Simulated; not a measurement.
# 1T-NiO2 monolayer in a perpendicular field

Wanted: the out-of-plane response of the 1T-NiO2 monolayer. A positive field points along +c.

Calculated with an electronic-structure code; plane-wave DFT, PBE-D3(BJ), built-in PAW (set soft_1); PAW set soft_1.

Most raw output is cut from this account.

## Step 1: Set-up

The cell holds 3 atoms: 2 O and 1 Ni. Cell: a = 2.590 Å, b = 2.590 Å, c = 34.990 Å, α = 90.0°, β = 90.0°, γ = 120.0°. Vacuum lies along c.

## Step 2: Relaxing the slab

The starting cell is a guess, so the in-plane lattice and the atoms are relaxed first, with the slab cut off from its images along the normal.

File input.yaml:

```yaml
crystal:
  lattice:
    - [2.589848, 0.0, 0.0]
    - [-1.294924, 2.2428741599, 0.0]
    - [0.0, 0.0, 34.9898191986]
  atoms:
    - { symbol: O, position: [0.6666666667, 0.3333333333, 0.4715657405] }
    - { symbol: Ni, position: [0.0, 0.0, 0.5] }
    - { symbol: O, position: [0.3333333333, 0.6666666667, 0.5284342595] }
  periodic: [true, true, false]
kpoints:
  mp_grid: { grid: [12, 12, 1] }
hamiltonian:
  xc: pbe
  dispersion: d3bj
  pseudopotentials: { kind: paw, paw: { folder: soft_1 } }
scf:
  occupations: { method: fermi_dirac, width: 0.05 }
  convergence: { dr2_threshold: 1.0e-09 }
relax:
  f_tol: 0.004
  max_steps: 90
  cell: {}
output:
  write_potential: true
  write_density: true
  volumetric_format: npy
```

On the command line:

```console
> dft run input.yaml --threads 2 --pin off --max-ram 3072MiB --backend cpu --events-out ev --progress --plain --runs-dir out
```

It took 23 s on 2 threads of Arm Neoverse V2, shared host; peak memory 0.5 GiB.

This run has no spin polarisation, although Ni can carry a moment.

Step by step:

```csv
step,energy less that of the first step (eV),largest force component (eV/Å),volume (Å³)
1,0.0000,1.3227,203.25
2,-0.3867,0.7028,216.77
3,-0.5618,0.1832,233.25
4,-0.5654,0.0394,235.72
5,-0.5654,0.0040,235.91
6,-0.5654,0.0000,235.89
7*,-0.6106,0.0039,235.89
8,-0.6135,0.0025,238.73
9,-0.6134,0.0002,239.40
10*,-0.6149,0.0004,239.40
```

Relaxation steps marked * repeat the geometry before them on a plane-wave basis chosen anew for their cell, so energy and pressure can jump there.

The run keeps the 12 symmetry operations that it works with, so distortions that break them were not tested.

```csv
cell as run,before,after,change
a (Å),2.590,2.811,+8.5 %
b (Å),2.590,2.811,+8.5 %
```

The atoms that moved most (Å, along periodic axes as changes of fractional coordinates times the final cell, across vacuum about the mean position):

```csv
atom,dx,dy,dz,length
O1,0.000,0.000,0.049,0.049
O3,0.000,0.000,-0.049,0.049
```

Final coordinates:

```xyz
3
Lattice="2.8108 0.0000 0.0000 -1.4054 2.4342 0.0000 0.0000 0.0000 34.9898" Properties=species:S:1:pos:R:3
O     1.4054    0.8114   16.5492
Ni    0.0000    0.0000   17.4949
O     0.0000    1.6228   18.4407
```

The lattice constant a goes from 2.590 to 2.811 Å.

## Step 3: Single point, field 0

A sawtooth potential applies the field, turning back in the middle of the vacuum. With the dipole correction the typed value is the field outside the slab. The induced dipole is small, so the SCF threshold is tight.

The cell differs from the one that the last finished run ended in (c 34.990 → 19.891 Å).

File input.yaml:

```yaml
crystal:
  lattice:
    - [2.8107968673, 0.0, 0.0]
    - [-1.4053984337, 2.434221492, 0.0]
    - [0.0, 0.0, 19.8914882093]
  atoms:
    - { symbol: O, position: [0.6666666667, 0.3333333333, 0.4524548342] }
    - { symbol: Ni, position: [0.0, 0.0, 0.5] }
    - { symbol: O, position: [0.3333333333, 0.6666666667, 0.5475451658] }
kpoints:
  mp_grid: { grid: [18, 18, 1] }
  band_path:
    path: [[0, 0, 0], [0.5, 0, 0], [0.33333333, 0.33333333, 0], [0, 0, 0]]
    npoints: 16
hamiltonian:
  xc: pbe
  dispersion: d3bj
  pseudopotentials: { kind: paw, paw: { folder: soft_1 } }
scf:
  occupations: { method: fermi_dirac, width: 0.02585 }
  convergence: { dr2_threshold: 1.0e-10 }
efield:
  axis: 3
  dipole_correction: true
  ramp_position: 0.97
  ramp_width: 0.06
  amplitude: 0
output:
  dos: { projected: true, e_range: [-6, 5] }
  write_potential: true
  write_density: true
  volumetric_format: npy
  elf: true
```

Wall time 11 s (2 threads); peak memory 0.4 GiB.

Numbers from this step:

```yaml
gap_on_the_k_mesh: 1.315 eV
dipole_along_the_normal: -1.70e-7 e·Å
gap_along_the_path: 1.315 eV
smallest_direct_gap_along_the_path: 1.518 eV
ionisation_energy_upper_face: 8.107 eV
electron_affinity_upper_face: 6.792 eV
gap_the_smaller_of_path_and_mesh: 1.315 eV
```

Running mean over a fixed 2.5 Å (it still follows the layers) of the planar mean; the ramp of the sawtooth is left out. The electron's electrostatic potential energy less the Fermi level by z:

z (Å), electron's electrostatic potential energy less the Fermi level (eV) and a bar from the least value:
```
      3.0       7.44 ##############################
      3.5       7.44 ##############################
      4.0       7.44 ##############################
      4.5       7.44 ##############################
      5.0       7.44 ##############################
      5.5       7.44 ##############################
      6.0       7.44 ##############################
      6.5       7.41 ##############################
      7.0       7.25 ##############################
      7.5       6.06 ###########################
      8.0       3.18 ######################
      8.5      -0.23 ###############
      9.0      -3.18 #########
      9.5      -6.50 ###
     10.0      -7.88 
     10.5      -5.84 ####
     11.0      -2.52 ##########
     11.5       0.43 ################
     12.0       3.91 #######################
     12.5       6.48 ############################
     13.0       7.31 ##############################
     13.5       7.42 ##############################
     14.0       7.44 ##############################
     14.5       7.44 ##############################
     15.0       7.44 ##############################
     15.5       7.44 ##############################
     16.0       7.44 ##############################
     16.5       7.44 ##############################
     17.0       7.44 ##############################
```

The density of states has structure finer than the step of the table below, so its rows give means over 0.25 eV, whole bins alone (the curve runs from -6 to 2.63 eV). Peaks (eV: height): -4.180: 9.31, -1.970: 9.60, -1.400: 6.05, -0.900: 6.20, 1.000: 13.7, 1.060: 10.3, 1.530: 6.11.

Table of density of states by energy, zero at the Fermi level of the run, which the smearing sets inside the gap; means over each step:

| energy (eV) | density of states (states/eV a cell) |
| --- | --- |
| -5.75 | 3.60 |
| -5.50 | 3.80 |
| -5.25 | 3.03 |
| -5.00 | 2.96 |
| -4.75 | 1.04 |
| -4.50 | 0.945 |
| -4.25 | 5.53 |
| -4.00 | 3.37 |
| -3.75 | 1.90 |
| -3.50 | 2.27 |
| -3.25 | 1.29 |
| -3.00 | 1.14 |
| -2.75 | 1.33 |
| -2.50 | 1.59 |
| -2.25 | 2.70 |
| -2.00 | 6.52 |
| -1.75 | 3.96 |
| -1.50 | 4.98 |
| -1.25 | 4.70 |
| -1.00 | 4.19 |
| -0.75 | 1.83 |
| -0.50 | 0 |
| -0.25 | 0 |
| 0.00 | 0 |
| 0.25 | 0 |
| 0.50 | 0 |
| 0.75 | 2.55 |
| 1.00 | 6.15 |
| 1.25 | 2.65 |
| 1.50 | 4.03 |
| 1.75 | 0.586 |
| 2.00 | 0 |

Projected DOS per atom over height of the atomic layer and energy from the Fermi level. Layers: O Ni O from below.

Values in states/eV, 22 rows by 3 columns, each cell a mean:
```
0.00 0.00 0.00
0.00 0.00 0.00
0.71 0.90 0.71
0.98 1.37 0.98
1.24 1.91 1.24
0.03 0.05 0.03
0.00 0.00 0.00
0.00 0.00 0.00
0.32 0.75 0.32
1.14 2.13 1.14
1.33 2.13 1.33
0.88 3.56 0.88
0.55 1.71 0.55
0.39 0.55 0.39
0.30 0.53 0.30
0.57 0.84 0.57
0.76 1.21 0.76
1.22 1.78 1.22
0.26 0.27 0.26
0.95 0.97 0.95
0.98 1.42 0.98
0.97 1.60 0.97
```
Columns: height of the atomic layer (Å) from 9 to 10.9; rows upwards: energy from the Fermi level (eV) from -5.96 to 2.59.

Electronic bands along the path, in eV, zero at the Fermi level of the run, which the smearing sets inside the gap:

```csv
point,band 12,band 13,band 14,band 15,band 16,band 17,band 18,band 19
Γ,-1.86,-1.56,-1.56,-0.75,1.75,1.75,6.61,7.12
halfway,-1.96,-1.32,-1.28,-0.88,0.65,1.53,8.37,8.58
M,-2.29,-2.23,-2.13,-1.54,1.09,1.64,11.63,12.24
halfway,-2.79,-2.16,-1.70,-1.22,1.07,1.24,12.50,12.93
K,-3.27,-2.28,-1.27,-1.27,1.00,1.00,13.81,13.82
halfway,-1.96,-1.67,-1.05,-0.91,0.82,1.19,8.92,9.06
Γ,-1.86,-1.56,-1.56,-0.75,1.75,1.75,6.61,7.12
```

Valence density in the ca plane at fractional y = 0.000, with atoms of Ni within 0.2 Å of it. It is the smooth field of the valence electrons, not physical close to the nuclei.

Ten steps, logarithmic in the rise over the least value, from '0' (0 e/Å³) to '9' (42 e/Å³), each cell a mean:
```
00000000000000000000015885100000000000000000
00000000000000000000012442100000000000000000
00000000000000000000111111110000000000000000
00000000000000000000111111110000000000000000
00000000000000000000111111110000000000000000
00000000000000000000012321100000000000000000
00000000000000000000014763100000000000000000
00000000000000000000026996100000000000000000
```
Columns run along c (16.0 Å, from fractional 0.07 to 0.88 of the cell), rows up along a (2.8 Å). Atoms in or near the plane, at fractional coordinates: Ni at (0.50, 0.00).

ELF in the ca plane at fractional y = 0.000, with atoms of Ni within 0.2 Å of it. It is the smooth field of the valence electrons, not physical close to the nuclei.

Values, 5 rows by 16 columns, each cell a mean:
```
0.00 0.00 0.00 0.00 0.00 0.00 0.01 0.11 0.52 0.21 0.04 0.00 0.00 0.00 0.00 0.00
0.00 0.00 0.00 0.00 0.00 0.00 0.11 0.41 0.18 0.35 0.25 0.02 0.00 0.00 0.00 0.00
0.00 0.00 0.00 0.00 0.00 0.01 0.19 0.60 0.23 0.53 0.40 0.03 0.00 0.00 0.00 0.00
0.00 0.00 0.00 0.00 0.00 0.00 0.06 0.26 0.20 0.24 0.15 0.01 0.00 0.00 0.00 0.00
0.00 0.00 0.00 0.00 0.00 0.00 0.01 0.11 0.70 0.27 0.03 0.00 0.00 0.00 0.00 0.00
```
Columns run along c (16.0 Å, from fractional 0.07 to 0.88 of the cell), rows up along a (2.8 Å). Atoms in or near the plane, at fractional coordinates: Ni at (0.50, 0.00).

Electrostatic potential energy in the ca plane at fractional y = 0.000, with atoms of Ni within 0.2 Å of it. With pseudopotentials it is smooth inside the atoms' cores, unlike the true potential.

Values in eV, 5 rows by 16 columns, each cell a mean:
```
  3   3   3   3   3   3   3  -5 -16 -14   2   3   3   3   3   3
  3   3   3   3   3   3   3  -1 -12  -5   2   3   3   3   3   3
  3   3   3   3   3   3   3  -1  -4  -3   2   3   3   3   3   3
  3   3   3   3   3   3   3  -2 -18  -8   2   3   3   3   3   3
  3   3   3   3   3   3   3  -6 -10 -14   2   3   3   3   3   3
```
Columns run along c (16.0 Å, from fractional 0.07 to 0.88 of the cell; values clipped at the 3rd and 97th percentile), rows up along a (2.8 Å). Atoms in or near the plane, at fractional coordinates: Ni at (0.50, 0.00).

The gap is 1.31 eV, with the valence edge 8.11 eV and the conduction edge 6.79 eV under the upper vacuum level.

## Step 4: Atoms held, field 0.1 V/Å

Edit input.yaml of step 3 so:

```diff
@@ -24,7 +24,6 @@
   dipole_correction: true
-  ramp_position: 0.97
-  ramp_width: 0.06
-  amplitude: 0
+  ramp_position: 0.9176
+  ramp_width: 0.1649
+  amplitude: 0.1
 output:
-  dos: { projected: true, e_range: [-6, 5] }
   write_potential: true
@@ -32,2 +31 @@
   volumetric_format: npy
-  elf: true
```

The job ended after 11 s (2 threads; peak memory 0.37 GiB; 21 s of CPU time).

The dipole is 0.0116 e·Å, and the gap 1.315 eV.

## Step 5: Single point, field -0.1 V/Å

Edit input.yaml of step 4 so:

```diff
@@ -26,3 +26,3 @@
   ramp_width: 0.1649
-  amplitude: 0.1
+  amplitude: -0.1
 output:
```

Run time: 11 s. Hardware: 2 threads; peak memory 0.37 GiB.

The dipole is -0.0116 e·Å, and the gap 1.315 eV.

## Step 6: Response, atoms held

This step: plane-wave DFT, PBE-D3(BJ), built-in PAW (set soft_1); response to a field along the normal, atoms held; PAW set soft_1.

The dipoles give the slope, and the difference of two potentials shows where the field is screened.

Numbers from this step:

* equivalent conductor thickness p/(ε₀AE): 3.055 Å
* distance between the outer atoms: 1.891 Å

The dipole of the cell by applied field:

| applied field (V/Å) | dipole of the cell (e·Å) |
| --- | --- |
| -0.1000 | -0.0116 |
| 0.0000 | -1.7e-7 |
| 0.1000 | 0.0116 |

Local field over the applied field, running mean. From the potentials at -0.1 and 0.1 V/Å; running mean over 2.5 Å. Table of local field over applied field by z:

z (Å), local field over applied field and a bar from the least value:
```
     4.13      1.000 ##############################
     4.42      1.000 ##############################
     4.72      1.000 ##############################
     5.01      0.999 ##############################
     5.45      0.998 ##############################
     5.75      0.996 ##############################
     6.04      0.992 ##############################
     6.34      0.984 #############################
     6.63      0.968 #############################
     6.93      0.938 ############################
     7.22      0.887 ##########################
     7.51      0.813 ########################
     7.96      0.674 ###################
     8.25      0.566 ###############
     8.55      0.456 ###########
     8.84      0.348 ########
     9.14      0.250 ####
     9.43      0.170 ##
     9.72      0.125 
    10.17      0.125 
    10.46      0.170 ##
    10.76      0.250 ####
    11.05      0.348 ########
    11.35      0.456 ###########
    11.64      0.566 ###############
    11.93      0.674 ###################
    12.38      0.813 ########################
    12.67      0.887 ##########################
    12.97      0.938 ############################
    13.26      0.968 #############################
    13.56      0.984 #############################
    13.85      0.992 ##############################
    14.15      0.996 ##############################
    14.44      0.998 ##############################
    14.88      0.999 ##############################
    15.18      1.000 ##############################
    15.47      1.000 ##############################
    15.77      1.000 ##############################
```

Electrons, planar mean, per unit field. The induced electron density by z:

z (Å), induced electron density (e/Å³ per V/Å) and a bar from the least value:
```
     4.13    0.00000 ###############
     4.57    0.00000 ###############
     4.86    0.00000 ###############
     5.30    0.00000 ###############
     5.75    0.00001 ###############
     6.19    0.00004 ###############
     6.48    0.00009 ###############
     6.93    0.00027 ################
     7.37    0.00075 ##################
     7.81    0.00192 #######################
     8.10    0.00315 ############################
     8.55    0.00358 ##############################
     8.99    0.00217 ########################
     9.28    0.00199 #######################
     9.72    0.00015 ################
    10.17   -0.00015 ##############
    10.61   -0.00199 #######
    10.90   -0.00217 ######
    11.35   -0.00358 
    11.79   -0.00315 ##
    12.08   -0.00192 #######
    12.52   -0.00075 ############
    12.97   -0.00027 ##############
    13.41   -0.00009 ###############
    13.70   -0.00004 ###############
    14.15   -0.00001 ###############
    14.59    0.00000 ###############
    15.03    0.00000 ###############
    15.32    0.00000 ###############
    15.77    0.00000 ###############
```

The smaller of the gaps on the path and on the k-mesh, counted as 0 under 0.03 eV. The gap stays at 1.31 eV for applied field from -0.1 to 0.1 V/Å.

By hand: between -0.1 and 0.1 V/Å the dipole changes by 0.02310 e·Å, a slope of 0.1155 e·Å²/V. A perfect conductor of thickness t has p = ε₀AEt, so t = 180.95 × 0.1155 / 6.842 = 3.05 Å (e/ε₀ = 180.95 V·Å, A in Å²).

The induced dipole is that of a conductor 3.05 Å thick.

## Step 7: Results

| Property | Result |
| --- | --- |
| gap without field | 1.31 eV |
| ionisation energy, upper face | 8.11 eV |
| electron affinity, upper face | 6.79 eV |
| equivalent conductor thickness, atoms held | 3.05 Å |

**Reading.** The induced dipole equals that of a perfect conductor 3.05 Å thick, while the outer atoms lie 1.89 Å apart; an out-of-plane ε follows only once a thickness t is chosen, by 1 − 1/ε = 3.05 Å / t. The gap stays within 0.01 eV of 1.31 eV over the fields run, up to 0.1 V/Å in size. Semilocal functionals give gaps that are too small, and excitons are not included. The main runs have no spin polarisation; a magnetic state could lie lower and would change these results.

[Logs are printed without paths, hosts, clocks, repeated set-up lines and the standing remarks that a program may print on its own settings, such as how far it seeks lower states.]

[Hosts, paths, dates, database ids (printed as entryN), source tags and the programs' standing remarks are cut or masked in the printed files.]

[Maps of the electrostatic potential energy from the program leave out the sawtooth potential of an applied field or a dipole correction, so their vacuum need not be flat; planar profiles and work functions include it.]

[The density of states shown here was stored with 400 of the rows of the run's finer table, so its peaks can read low, often by over a quarter, or be missed, and its means over a window can be off by a tenth or more.]
